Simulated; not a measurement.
Entries from a set of simulations; values are calculated unless marked as measured.

### Relaxing random alloy of the hcp Co-W line, x = 0.25 (64 atoms)

The cell holds 64 atoms: 48 Co and 16 W. Cell: a = 10.307 Å, b = 10.316 Å, c = 8.311 Å, α = 90.5°, β = 89.6°, γ = 120.1°. It derives from Co (hcp Co-W) and W, repeated 4×4×2. hcp Co-W: 64 atoms, 16 of 64 Co sites given to W at random, cell and internal coordinates interpolated linearly between the end members (Vegard's rule), displaced by a Gaussian of 0.02 Å. Lattice constants are starting values near those of PBE; then relaxed.

| Property | Result |
| --- | --- |
| method | Kohn-Sham DFT, PBE, PAW (set soft_2), plane waves (and 1 further level or step) |
| program | unnamed code |
| settings of one run | cutoff 420 eV, 2×2×2 k-mesh, Fermi-Dirac occupations, smearing width 0.1 eV, collinear spin, threads 6, repeats 1×1×1, PAW set soft 2, starting moments on Co, summing to 81.6 μB |
| cost | 4 runs, 5.4 min in all on 1 × NVIDIA H100 80GB HBM3 with 6 threads of AMD EPYC 7R13 (Zen 3), shared host (the runs of this entry) |
| notes | The run is spin-polarised, with a total moment of 36.27 μB a cell (absolute 46.26). 459 levels are partly filled, by over 2 % (on the run’s k-points), as in a metal. The host structure and its lattice constant were typed by rule, without a check against the phase diagram. The levels lack spin–orbit coupling, which is large for the heavy elements here. |
| energy change in the relaxation | -52.63 meV/atom |
| r.m.s. displacement | 0.093 Å |
| largest displacement | 0.225 Å |
| free energy per atom | -6440.7543 eV/atom |
| density | 12.53 g/cm³ |
| pressure | -0.006068 GPa |
| r.m.s. force component | 0.00137 eV/Å |
| wall time of the 4 DFT runs | 5.4 min |

Relaxation lowers the energy by 52.6 meV/atom and moves atoms by 0.093 Å r.m.s.; the r.m.s. force component goes from 0.69 to 0.0014 eV/Å. Displacements are taken in the final cell, so they leave out its strain. By the final cutoffs no bond was broken or made. The cell shrank by 1.0 % in volume.

### Relaxing random alloy of the hcp Co-W line, x = 0.0938 (64 atoms)

The cell holds 64 atoms: 58 Co and 6 W. Cell: a = 10.102 Å, b = 10.111 Å, c = 8.128 Å, α = 90.2°, β = 89.9°, γ = 120.0°. It derives from Co (hcp Co-W) and W, repeated 4×4×2. hcp Co-W: 64 atoms, 6 of 64 Co sites given to W at random, cell and internal coordinates interpolated linearly between the end members (Vegard's rule), displaced by a Gaussian of 0.02 Å. Lattice constants are starting values near those of PBE; then relaxed.

| Quantity | Value |
| --- | --- |
| method | Kohn-Sham DFT, PBE, PAW (set soft_2), plane waves (and 2 further levels or steps) |
| program | unnamed code |
| settings of one run | cutoff 420 eV, 2×2×2 k-mesh, Fermi-Dirac occupations, smearing width 0.1 eV, collinear spin, threads 6, repeats 1×1×1, PAW set soft 2, starting moments on Co, summing to 98.6 μB |
| cost | 5 runs, 2.1 min in all on 1 × NVIDIA H100 80GB HBM3 with 6 threads of AMD EPYC 7R13 (Zen 3), shared host (the runs of this entry) |
| notes | The run is spin-polarised, with a total moment of 73.89 μB a cell (absolute 86.56). 390 levels are partly filled, by over 2 % (on the run’s k-points), as in a metal. The change to functional PBEsol moves the forces by 13 meV/Å r.m.s. Left aside here: functional r2SCAN (500 eV) (176 meV/Å). The host structure and its lattice constant were typed by rule, without a check against the phase diagram. No spin–orbit coupling is included, so levels derived from the heavy atoms are approximate. |
| energy change in the relaxation | -26.52 meV/atom |
| r.m.s. displacement | 0.062 Å |
| largest displacement | 0.185 Å |
| free energy per atom | -5619.1273 eV/atom |
| density | 10.44 g/cm³ |
| pressure | -0.006688 GPa |
| r.m.s. force component | 0.00594 eV/Å |
| wall time of the 5 DFT runs | 2.1 min |

Relaxation lowers the energy by 26.5 meV/atom and moves atoms by 0.062 Å r.m.s.; the r.m.s. force component goes from 0.53 to 0.0059 eV/Å. Displacements are taken in the final cell, so they leave out its strain. By the final cutoffs no bond was broken or made. The cell shrank by 0.4 % in volume.

[Hosts, paths, dates, database ids (printed as entryN), source tags and the programs' standing remarks are cut or masked in the printed files.]
